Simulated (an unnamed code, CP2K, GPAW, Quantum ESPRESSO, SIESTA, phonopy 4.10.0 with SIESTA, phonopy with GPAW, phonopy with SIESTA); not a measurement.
# SnH2 (I4/mmm): zone-centre modes from displaced atoms, part 2 of 2

Is this structure of SnH2 (I4/mmm) stable at the zone centre, and do the programs agree?

GPAW 26.7.0; DFT LDA, scalar-relativistic, plane waves, GPAW PAW setups (first level; the others are named where they enter).

So far. Step 5 (Force constants by phonopy, GPAW LDA): The lowest optical mode at Γ lies at 1227 cm⁻¹. Step 6 (Forces on displaced atoms, SIESTA LDA SZP): The largest force components lie between 0.18 and 0.28 eV/Å.

The structure was built from a prototype and need not be the compound's stable phase.

## 7. From forces to phonons, SIESTA LDA SZP

Level of this step: DFT LDA, numerical atomic orbitals (SZP), PseudoDojo norm-conserving pseudopotentials converted to PSML (phonopy 4.10.0 with SIESTA).

phonons.py reads:

```python
import numpy as np
import phonopy

ph = phonopy.load('phonopy_disp.yaml', produce_fc=False, is_nac=False)
f = np.load('forces.npy')
ph.forces = f - f.mean(axis=1, keepdims=True)
ph.produce_force_constants()
ph.symmetrize_force_constants()
ph.run_qpoints([[0, 0, 0]])
print('THz', np.round(ph.qpoints.frequencies[0], 3))
ph.set_irreps([0, 0, 0], degeneracy_tolerance=0.05)
ph.show_irreps()
```

Command:

```console
$ python phonons.py
```

The program printed:

```text
THz [-0.     0.     0.    33.807 46.72  46.72  51.211 52.142 52.142]

-------------------------------
  Irreducible representations
-------------------------------
q-point: [0. 0. 0.]
Point group: 4/mmm
Point group at q-point: 4/mmm

Original rotation matrices:

     1         2         3         4         5         6
 --------  --------  --------  --------  --------  --------
  1  0  0  -1  0  0   0  1  0   0 -1  0   0  1 -1   0 -1  1
  0  1  0   0 -1  0   0  1 -1   0 -1  1   1  0 -1  -1  0  1
  0  0  1   0  0 -1  -1  1  0   1 -1  0   0  0 -1   0  0  1

     7         8         9        10        11        12
 --------  --------  --------  --------  --------  --------
  1  0 -1  -1  0  1  -1  0  0   1  0  0   0 -1  0   0  1  0
  1  0  0  -1  0  0  -1  0  1   1  0 -1  -1  0  0   1  0  0
  1 -1  0  -1  1  0  -1  1  0   1 -1  0   0  0 -1   0  0  1

    13        14        15        16
 --------  --------  --------  --------
  0 -1  1   0  1 -1  -1  0  1   1  0 -1
  0 -1  0   0  1  0   0 -1  1   0  1 -1
  1 -1  0  -1  1  0   0  0  1   0  0 -1

Transformation matrix:

-0.500  0.500  0.500
 0.500 -0.500  0.500
 0.500  0.500 -0.500

Rotation matrices after transformation matrix:

     E         i        C4        S4        C2        sgh
 --------  --------  --------  --------  --------  --------
  1  0  0  -1  0  0   0 -1  0   0  1  0  -1  0  0   1  0  0
  0  1  0   0 -1  0   1  0  0  -1  0  0   0 -1  0   0  1  0
  0  0  1   0  0 -1   0  0  1   0  0 -1   0  0  1   0  0 -1

    C4        S4        C2'       sgv      C2''       sgd
 --------  --------  --------  --------  --------  --------
  0  1  0   0 -1  0   1  0  0  -1  0  0   0 -1  0   0  1  0
 -1  0  0   1  0  0   0 -1  0   0  1  0  -1  0  0   1  0  0
  0  0  1   0  0 -1   0  0 -1   0  0  1   0  0 -1   0  0  1

    C2'       sgv      C2''       sgd
 --------  --------  --------  --------
 -1  0  0   1  0  0   0  1  0   0 -1  0
  0  1  0   0 -1  0   1  0  0  -1  0  0
  0  0 -1   0  0  1   0  0 -1   0  0  1

Character table:

  1 (  -0.000): Not found. Try adjusting tolerance value in IRREPS.
    ( 3,   0.0) ( 3, 180.0) ( 1,   0.0) ( 1, 180.0) ( 1, 180.0) ( 1,   0.0)
    ( 1,   0.0) ( 1, 180.0) ( 1, 180.0) ( 1,   0.0) ( 1, 180.0) ( 1,   0.0)
    ( 1, 180.0) ( 1,   0.0) ( 1, 180.0) ( 1,   0.0)

  4 (  33.807): A2u
    ( 1,   0.0) ( 1, 180.0) ( 1,   0.0) ( 1, 180.0) ( 1,   0.0) ( 1, 180.0)
    ( 1,   0.0) ( 1, 180.0) ( 1, 180.0) ( 1,   0.0) ( 1, 180.0) ( 1,   0.0)
    ( 1, 180.0) ( 1,   0.0) ( 1, 180.0) ( 1,   0.0)

  5 (  46.720): Eu
    ( 2,   0.0) ( 2, 180.0) ( 0,   0.0) ( 0,   0.0) ( 2, 180.0) ( 2,   0.0)
    ( 0,   0.0) ( 0,   0.0) ( 0,   0.0) ( 0,   0.0) ( 0,   0.0) ( 0,   0.0)
    ( 0,   0.0) ( 0,   0.0) ( 0,   0.0) ( 0,   0.0)

  7 (  51.211): B1g
    ( 1,   0.0) ( 1,   0.0) ( 1, 180.0) ( 1, 180.0) ( 1,   0.0) ( 1,   0.0)
    ( 1, 180.0) ( 1, 180.0) ( 1,   0.0) ( 1,   0.0) ( 1, 180.0) ( 1, 180.0)
    ( 1,   0.0) ( 1,   0.0) ( 1, 180.0) ( 1, 180.0)

  8 (  52.142): Eg
    ( 2,   0.0) ( 2,   0.0) ( 0,   0.0) ( 0,   0.0) ( 2, 180.0) ( 2, 180.0)
    ( 0,   0.0) ( 0,   0.0) ( 0,   0.0) ( 0,   0.0) ( 0,   0.0) ( 0,   0.0)
    ( 0,   0.0) ( 0,   0.0) ( 0,   0.0) ( 0,   0.0)
```

Numbers from this step:

| Property | Result |
| --- | --- |
| highest optical zone-centre mode (no LO-TO term) | 1739 cm⁻¹ |
| lowest optical zone-centre mode | 1128 cm⁻¹ |

No LO-TO term; unit eigenvectors of the mass-weighted matrix. The modes at Γ (shares of kinetic energy by element, %):

```csv
mode,frequency (cm⁻¹),Sn %,H %
1,0.0,98,2
2,0.0,98,2
3,0.0,98,2
4,1127.7,2,98
5,1558.4,2,98
6,1558.4,2,98
7,1708.2,0,100
8,1739.3,0,100
9,1739.3,0,100
```

Displacements in mode 4 (1127.7 cm⁻¹), the largest set to 1:
```
Sn1  0.00  0.00 -0.02
H2   0.00  0.00  1.00
H3   0.00  0.00  1.00
```

Displacements in mode 9 (1739.3 cm⁻¹), the largest set to 1:
```
Sn1  0.00  0.00  0.00
H2  -1.00  0.05  0.00
H3   1.00 -0.05  0.00
```

The highest optical mode goes from 1720 cm⁻¹ in the first level to 1739 cm⁻¹ in the same cell.

## 8. Side by side: GPAW LDA 650 and SIESTA LDA SZP

Modes are matched by rank at each shared wavevector, so modes of unlike symmetry can be paired where their order differs.

Numbers from this step:

```
root-mean-square difference : 49.24 cm⁻¹
largest difference          : 99.07 cm⁻¹
```

Mode numbers are those of the first run; the acoustic modes at Γ are left out. Frequencies side by side, by row:

```csv
q (reciprocal lattice),mode,GPAW LDA 650 (cm⁻¹),SIESTA LDA SZP (cm⁻¹)
0 0 0,4,1227,1128
0 0 0,5,1602,1558
0 0 0,6,1602,1558
0 0 0,7,1694,1708
0 0 0,8,1720,1739
0 0 0,9,1720,1739
```

The largest difference on the solved modes is 99.1 cm⁻¹, 5.8 % of the first level's highest frequency, between 1227 and 1128 cm⁻¹ as paired by rank.

## 9. Relaxing the cell, CP2K LDA DZVP-MOLOPT-SR-GTH

A level has its own equilibrium cell, which is sought here; levels that aren't relaxed below take the first one's cell. Gaussian orbitals (DZVP-MOLOPT-SR-GTH) carry the states and a plane-wave grid the density; both limit the forces.

This step: DFT LDA, Gaussian and plane waves, DZVP-MOLOPT-SR-GTH basis, GTH pseudopotentials (CP2K 2026.2).

relax.py reads:

```python
import os
import numpy as np
from ase.io import read, write
from ase.units import Rydberg
from ase.calculators.cp2k import CP2K
from ase.constraints import FixSymmetry
from ase.optimize import BFGS
from ase.filters import FrechetCellFilter

INP = '''&FORCE_EVAL
 &DFT
  &XC
   &XC_FUNCTIONAL PADE
   &END
  &END
  &MGRID
   REL_CUTOFF 60
  &END
  &QS
   EPS_DEFAULT 1E-12
  &END
  &KPOINTS
   SCHEME MONKHORST-PACK 20 20 20
   GAMMA_CENTERED T
  &END
  &SCF
   EPS_SCF 2E-8
   SCF_GUESS ATOMIC
   ADDED_MOS 8
   &DIAGONALIZATION
   &END
   &MIXING
    METHOD BROYDEN_MIXING
    ALPHA 0.2
    NBUFFER 10
   &END
   &SMEAR
    METHOD FERMI_DIRAC
    ELECTRONIC_TEMPERATURE 1160
   &END
  &END
 &END
&END'''

def calculator(label):
    return CP2K(command='mpirun -n 4 cp2k.psmp -s', label=label, xc=None, basis_set='DZVP-MOLOPT-SR-GTH', basis_set_file='BASIS_MOLOPT',
                potential_file='GTH_POTENTIALS', pseudo_potential='GTH-PADE', cutoff=800 * Rydberg, max_scf=200,
                stress_tensor=True, print_level='MEDIUM', inp=INP)

atoms = read('POSCAR')
atoms.set_constraint(FixSymmetry(atoms, symprec=1e-3))
atoms.calc = calculator('relax')
opt = BFGS(FrechetCellFilter(atoms), trajectory='relax.traj')
if not opt.run(fmax=0.002, steps=80):
    raise RuntimeError('relaxation not converged')
print('cell', atoms.cell.cellpar().round(4), 'volume per atom', round(atoms.get_volume() / len(atoms), 4))
```

POSCAR reads:

```
Sn H 
 1.0000000000000000
    -1.4505800000000000    1.4505800000000000    1.8188599999999999
     1.4505800000000000   -1.4505800000000000    1.8188599999999999
     1.4505800000000000    1.4505800000000000   -1.8188599999999999
 Sn  H  
   1   2
Direct
  0.0000000000000000 -0.0000000000000000  0.0000000000000000
  0.7500000000000000  0.2500000000000000  0.5000000000000000
  0.2500000000000000  0.7500000000000000  0.5000000000000000
```

Command:

```console
$ python relax.py
```

The program printed:

```text

```

The run was cut off at its time limit.

The time allotted to this level ran out, so this level gives no phonons.

## 10. All levels side by side

Results are set side by side.

Optical modes at the zone centre, no LO-TO term. Levels:

```csv
level,volume (Å³/atom),highest (cm⁻¹),median (cm⁻¹),lowest optical (cm⁻¹),imaginary modes
GPAW LDA 650,5.103,1720,1648,1227,0
SIESTA LDA SZP,5.103,1739,1633,1128,0
```

The highest mode spans 1720.3 to 1739.3 cm⁻¹ over the rows.

## 11. Outcome

```yaml
highest_and_lowest_optical_mode_gpaw_lda_650: 1720 and 1227 cm⁻¹
highest_and_lowest_optical_mode_siesta_lda_szp: 1739 and 1128 cm⁻¹
highest_optical_zone_centre_mode_no_lo_to_term_first_level: 1720 cm⁻¹
```

With GPAW LDA the optical modes of SnH2 at the zone centre run from 1227 to 1720 cm⁻¹, so it is stable at Γ. In the first level's cell, SIESTA LDA SZP misses GPAW LDA 650 by 2.9 % of its highest frequency (root mean square). Where modes are paired by rank, a crossing of modes can hide larger changes than these shares show. No phonons were obtained from Quantum ESPRESSO LDA and CP2K LDA DZVP-MOLOPT-SR-GTH. No row of the table has an imaginary mode at the zone centre; other wavevectors were not solved. These are harmonic frequencies in the cell as listed, which was not relaxed: anharmonic shifts and linewidths are left out, and soft modes can hang on that cell. In a metal the frequencies hang on the k mesh and the smearing, most of all near Kohn anomalies. The unnamed code's run uses PAW files made for PBE under another functional. The structure is a hypothetical one, built on a prototype. The electrons are smeared by 0.1 eV in the forces, which acts like an electron temperature; in a metal or semimetal, modes can move by several per cent with it and with the k mesh.

[Host names and launcher messages were left out of these logs when they were recorded.]

[Logs are printed without paths, hosts, clocks, repeated set-up lines and the standing remarks that a program may print on its own settings, such as how far it seeks lower states.]

[Hosts, paths, dates, database ids (printed as entryN), source tags and the programs' standing remarks are cut or masked in the printed files.]

[This study's Quantum ESPRESSO runs used version 7.5.]
